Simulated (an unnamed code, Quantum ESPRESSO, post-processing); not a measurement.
# The work function of Al(100), 5 layers, one monolayer of C on hollow sites, level by level, part 2 of 2

Aim: the work function of each face of Al(100), 5 layers, one monolayer of C on hollow sites, and how it moves with functional, pseudopotentials and boundary condition.

Quantum ESPRESSO 7.5; plane-wave DFT, PBE, GBRV ultrasoft pseudopotentials; geometry and cross-check by the unnamed code with PAW datasets.

So far. Step 9 (Ground state: Wu-Cohen, GBRV ultrasoft): The upper face goes from 3.226 eV (PBE, GBRV) to 3.306 eV, a change of +0.080 eV. Step 10 (Self-consistent run: LDA, GBRV ultrasoft): The upper face goes from 3.226 eV (PBE, GBRV) to 3.534 eV, a change of +0.308 eV.

## Step 11: Self-consistent run: LDA, PseudoDojo norm-conserving

Level of this step: plane-wave DFT, LDA, PseudoDojo norm-conserving pseudopotentials (Quantum ESPRESSO 7.5).

dojo-lda.in

```
&control
  prefix = 'dojo-lda'
  outdir = './out'
  pseudo_dir = './pseudo'
  calculation = 'scf'
  tprnfor = .true.
/
&system
  ibrav = 0
  nat = 6
  ntyp = 2
  ecutwfc = 74
  ecutrho = 296
  occupations = 'smearing'
  smearing = 'mv'
  degauss = 0.02
  assume_isolated = 'esm'
  esm_bc = 'bc1'
/
&electrons
  conv_thr = 1e-07
  mixing_beta = 0.4
  electron_maxstep = 120
  mixing_mode = 'local-TF'
/
ATOMIC_SPECIES
  Al  26.9815  Al.dojo-sr-lda-0.4.1-standard.upf
  C   12.0110  C.dojo-sr-lda-0.4.1-standard.upf
CELL_PARAMETERS angstrom
  2.86378246380000 0.00000000000000 0.00000000000000
  0.00000000000000 2.86378246380000 0.00000000000000
  0.00000000000000 0.00000000000000 27.10000000000000
ATOMIC_POSITIONS crystal
  Al  0.000000000000 0.000000000000 -0.149744247775
  Al  0.500000000000 0.500000000000 -0.075021000475
  Al  0.000000000000 0.000000000000 -0.000297753275
  Al  0.500000000000 0.500000000000 0.070977155109
  Al  0.000000000000 0.000000000000 0.149744247775
  C   0.500000000000 0.500000000000 0.145525018215
K_POINTS automatic
  8 8 1 0 0 0
```

Launch:

```console
$ OMP_NUM_THREADS=1 mpirun -n 2 pw.x -nk 2 -in dojo-lda.in > dojo-lda.out
```

Read from the output:

| Property | Result |
| --- | --- |
| free energy | -483.7314 eV |
| Fermi energy | -3.961 eV |
| vacuum line at the lower end of the cell, over the Fermi level | 4.389 eV |
| vacuum line at the upper end of the cell, over the Fermi level | 3.532 eV |

The potential energy, planar mean oscillates, so the rows of the table below give means over windows of 1.98 Å about each position, cut where the curve ends. Its maxima inside the range that stand out by 2 % of the span (Å: eV): -3.0: -1.93, -1.0: -1.68, 0.9: -2.52, 2.9: -1.24. Its minima: -4.0: -14.7, -2.1: -14.8, 0.0: -14.9, 1.9: -15.0, 4.0: -22.2.

Electrostatic potential energy of an electron; zero at the Fermi level. Table of potential energy, planar mean by z; means over each step:

z (Å), potential energy, planar mean (eV) and a bar from the least value:
```
   -12.56        4.4 ##############################
   -10.58        4.4 ##############################
    -8.60        4.4 ##############################
    -6.62        4.2 ##############################
    -4.64       -5.4 #########
    -2.66       -7.5 ####
    -0.68       -7.4 #####
     1.30       -8.1 ###
     3.28       -9.5 
     5.26       -1.0 ##################
     7.24        3.5 ############################
     9.22        3.5 ############################
    11.20        3.5 ############################
    13.18        3.5 ############################
```

The upper face goes from 3.226 eV (PBE, GBRV) to 3.532 eV, a change of +0.306 eV.

## Step 12: All levels side by side

All levels:

```
                                                  level  upper face (eV)  lower face (eV)  dipole (e Å)  CPU time (s)
                                  QE PBE GBRV, sawtooth            3.227            4.248       0.04628             -
                                   QE PBE GBRV, ESM bc1            3.226            4.249             -             -
                    QE Wu-Cohen GBRV ultrasoft, ESM bc1            3.306            4.279             -             -
                         QE LDA GBRV ultrasoft, ESM bc1            3.534            4.403             -             -
             QE LDA PseudoDojo norm-conserving, ESM bc1            3.532            4.389             -             -
unnamed-code PBE PAW, sawtooth (time of the whole relaxation)            3.252            4.255       0.04542         34.37
```

The times are CPU seconds on a shared host.

## Step 13: Ground state, with diagonalization = paro, mixing_beta = 0.2 and electron_maxstep = 60

A sensitivity test on the input.

Level of this step: plane-wave DFT, PBE, GBRV ultrasoft pseudopotentials (Quantum ESPRESSO 7.5).

esm.w0.in

```
&control
  prefix = 'esm.w0'
  outdir = './out'
  pseudo_dir = './pseudo'
  calculation = 'scf'
  tprnfor = .true.
/
&system
  ibrav = 0
  nat = 6
  ntyp = 2
  ecutwfc = 40
  ecutrho = 200
  occupations = 'smearing'
  smearing = 'mv'
  degauss = 0.02
  assume_isolated = 'esm'
  esm_bc = 'bc1'
/
&electrons
  conv_thr = 1e-07
  mixing_beta = 0.2
  electron_maxstep = 60
  mixing_mode = 'local-TF'
  diagonalization = 'paro'
/
ATOMIC_SPECIES
  Al  26.9815  al_pbe_v1.uspp.F.UPF
  C   12.0110  c_pbe_v1.2.uspp.F.UPF
CELL_PARAMETERS angstrom
  2.86378246380000 0.00000000000000 0.00000000000000
  0.00000000000000 2.86378246380000 0.00000000000000
  0.00000000000000 0.00000000000000 27.10000000000000
ATOMIC_POSITIONS crystal
  Al  0.000000000000 0.000000000000 -0.149744247775
  Al  0.500000000000 0.500000000000 -0.075021000475
  Al  0.000000000000 0.000000000000 -0.000297753275
  Al  0.500000000000 0.500000000000 0.070977155109
  Al  0.000000000000 0.000000000000 0.149744247775
  C   0.500000000000 0.500000000000 0.145525018215
K_POINTS automatic
  8 8 1 0 0 0
```

Launch:

```console
$ OMP_NUM_THREADS=1 mpirun -n 2 pw.x -nk 2 -in esm.w0.in > esm.w0.out
```

Beside the run it was changed from:

```csv
quantity,this run,unchanged run,difference
"vacuum line at the upper end of the cell, over the Fermi level (eV)",3.216,3.226,-0.010
"vacuum line at the lower end of the cell, over the Fermi level (eV)",4.243,4.249,-0.0062
free energy (eV),-610.7558,-610.7558,-1.8e-6
SCF iterations,32,40,
```

The free energy moves by -0.00029 meV an atom.

Levels move by up to 10 meV, the slack that the SCF threshold leaves: a converged result doesn't depend on solver or mixing.

## Step 14: Ground state, with nbnd = 4

Another try, with an input changed as a hurried user might.

esm.bad.in

```
&control
  prefix = 'esm.bad'
  outdir = './out'
  pseudo_dir = './pseudo'
  calculation = 'scf'
  tprnfor = .true.
/
&system
  ibrav = 0
  nat = 6
  ntyp = 2
  ecutwfc = 40
  ecutrho = 200
  occupations = 'smearing'
  smearing = 'mv'
  degauss = 0.02
  assume_isolated = 'esm'
  esm_bc = 'bc1'
  nbnd = 4
/
&electrons
  conv_thr = 1e-07
  mixing_beta = 0.4
  electron_maxstep = 100
  mixing_mode = 'local-TF'
/
ATOMIC_SPECIES
  Al  26.9815  al_pbe_v1.uspp.F.UPF
  C   12.0110  c_pbe_v1.2.uspp.F.UPF
CELL_PARAMETERS angstrom
  2.86378246380000 0.00000000000000 0.00000000000000
  0.00000000000000 2.86378246380000 0.00000000000000
  0.00000000000000 0.00000000000000 27.10000000000000
ATOMIC_POSITIONS crystal
  Al  0.000000000000 0.000000000000 -0.149744247775
  Al  0.500000000000 0.500000000000 -0.075021000475
  Al  0.000000000000 0.000000000000 -0.000297753275
  Al  0.500000000000 0.500000000000 0.070977155109
  Al  0.000000000000 0.000000000000 0.149744247775
  C   0.500000000000 0.500000000000 0.145525018215
K_POINTS automatic
  8 8 1 0 0 0
```

Launch:

```console
$ OMP_NUM_THREADS=1 mpirun -n 2 pw.x -nk 2 -in esm.bad.in > esm.bad.out
```

The input was rejected at the start.

The fault put into the input: too few bands (system.nbnd = 4).

The message: “setup (1): too few bands”. nbnd must at least hold the electrons; leave it out or raise it.

## Step 15: The arithmetic

In the first self-consistent run, on its own zero, the Fermi level is 1.002 eV and the upper vacuum level 4.228 eV: φ = 4.228 − (1.002) = 3.226 eV.

The dipole of 0.2223 D is 0.0463 e Å (1 D = 0.20819 e Å). A dipole layer steps the potential by e p/(ε₀A), with e/ε₀ = 180.95 V Å: 180.95 × 0.0463 / 8.201 = 1.021 eV, against 1.021 eV between the two work functions.

## Step 16: Outcome

| Item | Value |
| --- | --- |
| work function of the covered face, PBE, GBRV | 3.23 eV |
| work function of the bare face, PBE, GBRV | 4.25 eV |
| covered face by ESM | 3.23 eV |
| dipole along the normal | 0.0463 e·Å |
| covered face by the unnamed code | 3.25 eV |

At the first level (PBE, GBRV ultrasoft) the work function comes to 3.23 eV on the upper face and 4.25 eV on the lower. The C layer ends 0.11 Å below the top metal plane and lowers the work function by 1.02 eV against the bare face. This is the step −180.95 p/A = -1.02 eV of the slab's dipole p = 0.04628 e Å, which the dipole correction builds in. An electronegative atom can lower the work function when it sits in or near the metal plane, as here: the net dipole then has its positive end outside. The bare face is held at bulk positions, so it is no relaxed clean surface. ESM differs from the periodic treatment by -1 meV on the upper face and +1 meV on the lower. Over the levels tried the upper face spans 3.23 eV (QE PBE GBRV, ESM bc1) to 3.53 eV (QE LDA GBRV ultrasoft, ESM bc1). Quantum ESPRESSO and the unnamed code give 3.23 and 3.25 eV for the upper face, which agree. The unnamed code ran with Fermi-Dirac smearing of 0.1 eV against cold smearing of 0.02 Ry, which alone can move a level by some tens of meV. In the relaxation the overlayer atom sank to -0.11 Å from the top metal layer, so the upper face is a metal layer with the atom in or under it. With 8×8 points and so few layers the values hold to some 0.05 to 0.1 eV. The slab is cut at a tabulated measured bulk lattice constant, given to two decimals. A full 1×1 monolayer may not be the stable structure at this coverage.

[Logs are printed without paths, hosts, clocks, repeated set-up lines and the standing remarks that a program may print on its own settings, such as how far it seeks lower states.]

[Hosts, paths, dates, database ids (printed as entryN), source tags and the programs' standing remarks are cut or masked in the printed files.]

[Maps of the electrostatic potential energy from the unnamed code leave out the sawtooth potential of an applied field or a dipole correction, so their vacuum need not be flat; planar profiles and work functions include it.]
